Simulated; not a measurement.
# Liquid 96GeO2-4CaO (mol %) at 2500 K (71 atoms): cheaper and dearer calculations compared, part 3 of 4

One fixed geometry of liquid 96GeO2-4CaO (mol %) at 2500 K (71 atoms) is solved on a ladder of settings. A setting counts as converged where the r.m.s. difference of forces stays under 1 % of the r.m.s. force.

Kohn-Sham DFT, PBE, PAW (set soft_2), plane waves.

The cell: 23 Ge, 1 Ca and 47 O. The starting topology of bonds comes from the classical model. The Brillouin zone is sampled at Γ only, in a cell whose shortest periodic width is 10 Å.

So far. Step 7 (Functional RPBE): Forces differ from the reference by 85 meV/Å r.m.s., 3.1 % of their size; the pressure by +2.9 GPa and the gap by +0.061 eV. Step 8 (Cutoff 300 eV): Forces differ from the reference by 86 meV/Å r.m.s., 3.1 % of their size, over a tolerance of 1 %; the energy by +340 meV/atom, the pressure by +0.62 GPa and the gap by -0.027 eV. The setting is coarser than the default on purpose.

## 9. Charge +1 (spin polarised)

One electron is taken out with the atoms held, which probes the frontier levels; spin is allowed.

Contents of input.yaml:

```yaml
crystal:
  lattice:
    - [10.367, 0.0, 0.0]
    - [0.0, 10.367, 0.0]
    - [0.0, 0.0, 10.367]
  atoms:
    [... the 71 atom lines of step 2 ...]
total_charge: 1
kpoints:
  mp_grid: { grid: [1, 1, 1] }
hamiltonian:
  xc: pbe
scf:
  occupations: { method: fermi_dirac, width: 0.025 }
  lower_state_search: "off"
output:
  forces: true
  stress: true
  populations: true
  dos:
    method: { smearing: { sigma: 0.08 } }
    de: 0.1
    projected: { site_lists: { Ca: [Ca], Ge: [Ge], O: [O] } }
  eigenvalues: true
  write_density: true
  write_potential: true
  volumetric_format: npy
magnetization:
  spin_polarized: true
```

Command:

```console
$ dft run input.yaml --threads 4 --pin off --max-ram 8192MiB --backend cpu --events-out ev --progress --plain --runs-dir out
```

Numbers of over 12 decimals in the logs are rounded to 6 here.

Log:

```text
[...]
Crystal: 71 atoms, lattice volume = 1114.190 Å³
Basis set: ecut = 420 eV, 21879 PW (Γ), exchange–correlation on 144×144×144 points (8 copies of the dense FFT grid, shifted against one another)
Bands: 378, of which v1, the nominal top of the filled ones, is band 307 counted from 1 (306 counted from 0)
Symmetry: 1 space group operations
[...]
k-points: 1
[...]
SCF iter   1: F=—  HF=-127266.636610 eV  |F-HF|=—  |Δ(HF+E_count)|=         —  Δρ=4.92e-2 (↑4.92e-2 ↓4.92e-2)  dr2=8.83e1  dr2_m=0.00e0  M=0.000 μB ∫|m|=0.000 μB  β_m=0.30  ethr=3.10e-3  ⟨swp⟩=7.0  Hψ=1611  notcnv=0  defer=34
[...]
SCF iter   3: F=—  HF=-127244.396382 eV  |F-HF|=—  |Δ(HF+E_count)|=    5.18e0  Δρ=2.09e-2 (↑2.09e-2 ↓2.09e-2)  dr2=2.01e1  dr2_m=0.00e0  M=0.000 μB ∫|m|=0.000 μB  β_m=0.40  ethr=3.10e-3  ⟨swp⟩=3.0  Hψ=1068  notcnv=0  defer=67
[...]
SCF iter  27: F=-127241.923820 eV  HF=-127241.923820 eV  |F-HF|=5.68e-10  |Δ(HF+E_count)|=   6.93e-9  Δρ=4.33e-7 (↑3.75e-7 ↓4.33e-7)  dr2=3.18e-9  dr2_m=9.06e-10  M=0.990 μB ∫|m|=1.126 μB  β_m=0.41  ethr=5.04e-12  ⟨swp⟩=6.0  Hψ=3947  notcnv=0
SCF iter  28: F=-127241.923820 eV  HF=-127241.923820 eV  |F-HF|=4.95e-10  |Δ(HF+E_count)|=   1.75e-9  Δρ=3.11e-7 (↑2.02e-7 ↓3.11e-7)  dr2=1.69e-9  dr2_m=4.00e-10  M=0.990 μB ∫|m|=1.126 μB  ethr=1.00e-12  ⟨swp⟩=5.0  Hψ=3314  notcnv=0
SCF 1 converged in 28 iterations: F = -127241.923820 eV  dr2 = 1.69e-9
[...]
SCF converged after 28 iterations
Magnetization: 0.9903 μB (306.9951 up, 306.0049 down)
Absolute magnetization: 1.1273 μB (∫|ρ↑−ρ↓|, with the PAW one-centre terms)
[...]
Per-site moments (μB) at R_I (Å): [(-0.000156071, 0.652572), (-0.00046926, 0.702754), (-2.923727864814541e-6, 0.625965), (-6.174598735211432e-6, 0.701154), (-0.000388573, [...]
Free energy (F): -127241.923820 eV
[...]
Internal energy: -127241.899509 eV  (E = F + TS)
E sigma→0 (E₀):  -127241.911665 eV
Entropy (-TS):   -0.024312 eV (-0.342 meV/atom)
Fermi energy:    3.464987 eV
[...]
Σ components = -127241.923820   (vs F -127241.923820, Δ=0.00e0)
--- Forces (eV/Å), atoms counted from 1 ---
  atom   1  Ge     0.78776238    -2.70390464     5.48051422
  atom   2  Ge     0.88307246    -3.53842321    -0.05677333
  atom   3  Ge     2.19833288    -3.79641419    -7.83239303
  atom   4  Ge     1.96379339    -0.36729912     2.82366570
[...]
atom  71  O      2.70730839    -3.34757896    -0.12089736
  max |Σ_I F_I| component: 2.28e-5 eV/Å
--- Stress (GPa, compression-positive) ---
        3.904286      -1.483006      -1.756691
       -1.483006       8.411295       2.463489
       -1.756691       2.463489       8.037143
  P = ⅓ Tr σ = 6.7842 GPa (67.842 kbar)
--- Band table (eV) ---
[...]
--- Löwdin populations: 71 sites ---
  site symbol       q [e]    m [muB]
     0     Ge     12.3663    -0.0020
     1     Ge     12.4630    -0.0034
     2     Ge     12.3757    -0.0000
[...]
70      O      6.7411     0.0013
  spilling = 0.005347 (of n_electrons = 613.000000)
```

Elapsed: 27 s, on 4 threads of Intel Xeon 6975P-C (Granite Rapids), shared host; peak memory 2.5 GiB; 1.7 min of CPU time.

Keys that differ from the reference: magnetization.spin_polarized = true, scf.lower_state_search = "off" and total_charge = 1.

Forces differ from the reference by 247 meV/Å r.m.s., 9.0 % of their size. The charged cell sits on a uniform background, and 2 levels, counted over both spins, are partly filled, with a moment of 0.99 μB; smearing, self-interaction or a start without moments can each leave the charge so.

Read from the output:

* free energy: -127241.9238 eV
* free energy per atom: -1792.1398 eV/atom
* SCF cycles: 28
* pressure: 6.784 GPa
* r.m.s. force component: 2.698 eV/Å
* longest force: 10.66 eV/Å
* Fermi energy: 3.465 eV
* levels partly filled by over 2 per cent: 2
* total moment: 0.9903 μB
* absolute moment: 1.127 μB
* spilling of the projection: 0.005347

Length of the force by element and coordination:

```csv
element,coordination,atoms,mean length of the force (eV/Å),spread,least,most
Ca,all,1,0.825,0,0.825,0.825
Ge,all,23,5.14,2.10,2.21,8.98
Ge,3,1,6.16,0,6.16,6.16
Ge,4,18,5.18,2.14,2.21,8.98
Ge,5,4,4.66,2.05,2.74,8.09
O,all,47,3.59,2.24,0.628,10.7
O,2,40,3.36,2.09,0.628,10.7
O,3,7,4.95,2.57,1.18,7.90
```

Löwdin charges by element and coordination (they lack the spilled electrons, 0.046 e an atom on average):

```csv
element,coordination,atoms,mean charge (e),spread,least,most
Ca,all,1,1.81,0,1.81,1.81
Ge,all,23,1.60,0.0502,1.50,1.71
Ge,3,1,1.63,0,1.63,1.63
Ge,4,18,1.61,0.0447,1.53,1.71
Ge,5,4,1.54,0.032,1.50,1.58
O,all,47,-0.728,0.0329,-0.802,-0.649
O,2,40,-0.722,0.0264,-0.774,-0.649
O,3,7,-0.765,0.0415,-0.802,-0.675
```

Magnetic moments by element and coordination:

```csv
element,coordination,atoms,mean moment (μB),spread,least,most
Ca,all,1,0,0,0,0
Ge,all,23,-3.0e-4,3.0e-4,-0.0012,0
Ge,3,1,-2.0e-4,0,-2.0e-4,-2.0e-4
Ge,4,18,-2.0e-4,3.0e-4,-0.0012,0
Ge,5,4,-6.0e-4,5.0e-4,-0.0011,-1.0e-4
O,all,47,0.0176,0.0387,-8.0e-4,0.162
O,2,40,0.0199,0.0414,-8.0e-4,0.162
O,3,7,0.0041,0.0071,-3.0e-4,0.0206
```

States in the cell by windows of 1 eV, zero at the Fermi level; the larger projections on atomic orbitals stand beside the total:

```csv
from (eV),to (eV),total up,total down,O p,Ge p,Ge s
-14,-11,0.0,0.0,0.0,0.0,0.0
-11,-10,2.0,2.0,2.3,0.2,1.2
-10,-9,5.0,5.0,5.7,0.4,3.2
-9,-8,5.8,5.7,6.8,0.9,2.9
-8,-7,6.5,6.5,8.3,1.5,2.3
-7,-6,5.7,5.7,7.8,1.9,1.0
-6,-5,11.1,11.0,16.2,4.7,0.5
-5,-4,13.6,13.5,20.5,4.7,0.5
-4,-3,16.5,16.5,27.4,3.4,0.4
-3,-2,23.8,23.3,42.4,2.4,0.4
-2,-1,28.5,27.9,53.3,1.4,0.3
-1,0,22.6,22.5,43.3,0.7,0.1
0,1,0.4,1.6,1.5,0.0,0.3
1,2,1.5,1.6,1.0,0.2,1.4
2,3,2.3,2.2,1.5,0.5,1.8
3,4,5.5,5.5,3.1,2.2,4.1
4,5,7.1,7.1,2.6,3.0,3.3
```

The curve was stored every 0.10 eV, coarse against its broadening of 0.08 eV, so these counts are rough.

Between -26 and -14 eV lie 330 more states.

The levels nearest the highest filled one (over half full), pooled over k-points and spins:

```csv
level less the highest filled one (eV),occupation
-0.213,1
-0.174,1
-0.170,1
-0.0923,0.995
-0.0796,0.992
0,0.842
0.0814,0.171
1.04,0
1.05,0
1.95,0
1.96,0
2.46,0
```

Spin density in the ab plane at fractional z = 0.696, with atoms of Ge and Ca and O within 0.2 Å of it.

Ten even steps from '0' (-0.11 × 1e-2 e/Å³) to '9' (4.44 × 1e-2 e/Å³), each cell a mean:
```
00000000000000000000000000000
00000000000000000000000000000
00000000000000000000000000000
00000000000000000000000000000
00000000000000000000000000000
00000000000000000000000000000
00000000000000000000001100000
00100000000000000000003610000
01100000000000000000002971000
01100000000000000000001751000
00000000000000000000000000000
00000000000000000000000000000
00000000000000000000000026300
00000000000000000000000024100
00000000000000000000000001100
00000000000000000000000000000
00000000000000000000000000000
00000000000000000000000000000
00000000000000000000000000000
00000000000000000000000000000
00000000000000000000000000000
00000000000000000000000000000
00000000000000000000000000000
00000000000000000000000000000
```
Columns run along a (10.4 Å), rows up along b (10.4 Å). Atoms in or near the plane, at fractional coordinates: Ge at (0.63, 0.17), Ca at (0.10, 0.34), O at (0.58, 0.32), O at (0.53, 0.82), O at (0.80, 0.64), O at (0.07, 0.63).

Valence density in the ab plane at fractional z = 0.696, with atoms of Ge and Ca and O within 0.2 Å of it. It is the smooth field of the valence electrons, not physical close to the nuclei.

Ten steps, logarithmic in the rise over the least value, from '0' (0 e/Å³) to '9' (30 e/Å³), each cell a mean:
```
00000000112488410000000000000
00000000122478421000000000000
11100000122233343200000000001
22210000011113566310000000011
33210000000012565310000000001
22210000000001343210000000001
12210000000000123321012221001
24531000000000013321124552101
46652000000001122211135653111
35542000000012332100023442111
12220000000013443100001111111
00000000011123432000000112211
00000000122343211000000134421
01221000123675211100000256531
13554200012564223321000135421
14665310011222245641000012110
14565200011001145642000000000
01332100000000124432000000000
00000000000000012464100000000
00000000000000113897310000000
00000000000001223685211000000
00000000000012432222111100000
00000000000013332110111100000
00000000001234321000000000000
```
Columns run along a (10.4 Å), rows up along b (10.4 Å). Atoms in or near the plane, at fractional coordinates: Ge at (0.63, 0.17), Ca at (0.10, 0.34), O at (0.58, 0.32), O at (0.53, 0.82), O at (0.80, 0.64), O at (0.07, 0.63).

## 10. Functional PBEsol

PBEsol restores the gradient expansion of exchange for slowly varying densities and usually gives shorter bonds in solids than PBE.

This step: Kohn-Sham DFT, PBEsol, PAW (set soft_2), plane waves.

input.yaml, the sections that differ from step 9:

```yaml
hamiltonian:
  xc: pbesol
scf:
  occupations: { method: fermi_dirac, width: 0.025 }
output:
  forces: true
  stress: true
  populations: true
  dos:
    method: { smearing: { sigma: 0.15 } }
    de: 0.1
    projected: { site_lists: { Ca: [Ca], Ge: [Ge], O: [O] } }
  eigenvalues: true
# crystal, kpoints: as in step 9
# total_charge: removed
# magnetization: removed
```

Log:

```text
[...]
Crystal: 71 atoms, lattice volume = 1114.190 Å³
Basis set: ecut = 420 eV, 21879 PW (Γ), exchange–correlation on 144×144×144 points (8 copies of the dense FFT grid, shifted against one another)
Bands: 378, of which v1, the nominal top of the filled ones, is band 307 counted from 1 (306 counted from 0)
Symmetry: 1 space group operations
[...]
k-points: 1
[...]
SCF iter   1: F=—  HF=-125952.501448 eV  |F-HF|=—  |Δ(HF+E_count)|=         —  Δρ=1.26e-2  dr2=1.44e0  ethr=1.77e-3  ⟨swp⟩=7.0  Hψ=1617  notcnv=0  defer=12
[...]
SCF iter  10: F=—  HF=-125952.121508 eV  |F-HF|=—  |Δ(HF+E_count)|=   1.07e-6  Δρ=6.03e-6  dr2=4.35e-7  ethr=3.39e-10  ⟨swp⟩=2.0  Hψ=619  notcnv=0  defer=65
SCF iter  11: F=-125952.121508 eV  HF=-125952.121508 eV  |F-HF|=1.08e-7  |Δ(HF+E_count)|=   4.97e-7  Δρ=2.35e-6  dr2=7.38e-8  ethr=1.63e-11  ⟨swp⟩=14.0  Hψ=1741  notcnv=0
SCF 1 converged in 11 iterations: F = -125952.121508 eV  dr2 = 7.38e-8
[...]
SCF converged after 11 iterations
Free energy (F): -125952.121508 eV
[...]
Internal energy: -125952.120710 eV  (E = F + TS)
E sigma→0 (E₀):  -125952.121109 eV
Entropy (-TS):   -0.000799 eV (-0.011 meV/atom)
Fermi energy:    4.132542 eV
[...]
Σ components = -125952.121508   (vs F -125952.121508, Δ=0.00e0)
--- Forces (eV/Å), atoms counted from 1 ---
  atom   1  Ge     0.85760379    -2.80389522     5.48858637
  atom   2  Ge     0.70363102    -3.89484332    -0.18018807
  atom   3  Ge     2.14662712    -3.72982258    -7.65798980
  atom   4  Ge     1.76682096    -0.38709077     2.56223741
[...]
atom  71  O      2.64102365    -3.25233370     0.05684137
  max |Σ_I F_I| component: 2.09e-4 eV/Å
--- Stress (GPa, compression-positive) ---
        0.441141      -1.306039      -1.591613
       -1.306039       4.430116       2.237733
       -1.591613       2.237733       4.081994
  P = ⅓ Tr σ = 2.9844 GPa (29.844 kbar)
--- Band table (eV) ---
[...]
--- Löwdin populations: 71 sites ---
  site symbol       q [e]
     0     Ge     12.4046
     1     Ge     12.5102
     2     Ge     12.4120
[...]
70      O      6.7310
  spilling = 0.005553 (of n_electrons = 614.000000)
```

Elapsed: 7.8 s, on 4 threads; peak memory 1.5 GiB.

Forces differ from the reference by 122 meV/Å r.m.s., 4.5 % of their size; the pressure by -3.6 GPa and the gap by -0.034 eV.

## 11. Cost against change

Differences are against the plane-wave reference (Kohn-Sham DFT, PBE, PAW (set soft_2), plane waves), whose r.m.s. force component is 2.73 eV/Å. Energies are set beside the reference only for runs with its functional, potentials and electron count. The program adds a Pulay correction for the finite basis to its stress, so pressure follows the cutoff otherwise than in a code without one. Times are for 4 threads of Intel Xeon 6975P-C (Granite Rapids), shared host. The reference's time includes Bader charges, ELF and grids, which some other runs skip.

```csv
run,"Δ force, r.m.s. (meV/Å)",share of r.m.s. force (%),Δ energy (meV/atom),Δ pressure (GPa),Δ gap (eV),cycles,time,host memory (GiB)
reference,-,-,-,-,-,11,2.6 min,1.6
own harder PAW set (930 eV),19.0,0.695,-,-0.149,0.0034,14,34 s,4.5
spin polarised §,0.015,6.0e-4,0,0,-1.0e-4,21,16 s,2.3
functional r2SCAN (500 eV),204,7.44,-,-5.64,0.453,10,20 s,3.2
dispersion D4 ‡,31.5,1.15,-,-1.48,0,11,8.5 s,1.5
functional RPBE,85.1,3.11,-,2.85,0.0612,11,8 s,1.6
cutoff 300 eV,85.5,3.13,340,0.617,-0.0271,10,5.2 s,1.1
charge +1 (spin polarised),247,9.04,-,-,-,28,27 s,2.5
functional PBEsol,122,4.46,-,-3.63,-0.0337,11,7.8 s,1.5
```

‡ The program warns that the dispersion model switches parameters near this geometry, so part of these differences may be an artefact. § No starting moments were typed, so this run doesn't test for magnetism.

(Continued in part 4 of 4.)

[Logs are printed without paths, hosts, clocks, repeated set-up lines and the standing remarks that a program may print on its own settings, such as how far it seeks lower states.]

[Hosts, paths, dates, database ids (printed as entryN), source tags and the programs' standing remarks are cut or masked in the printed files.]
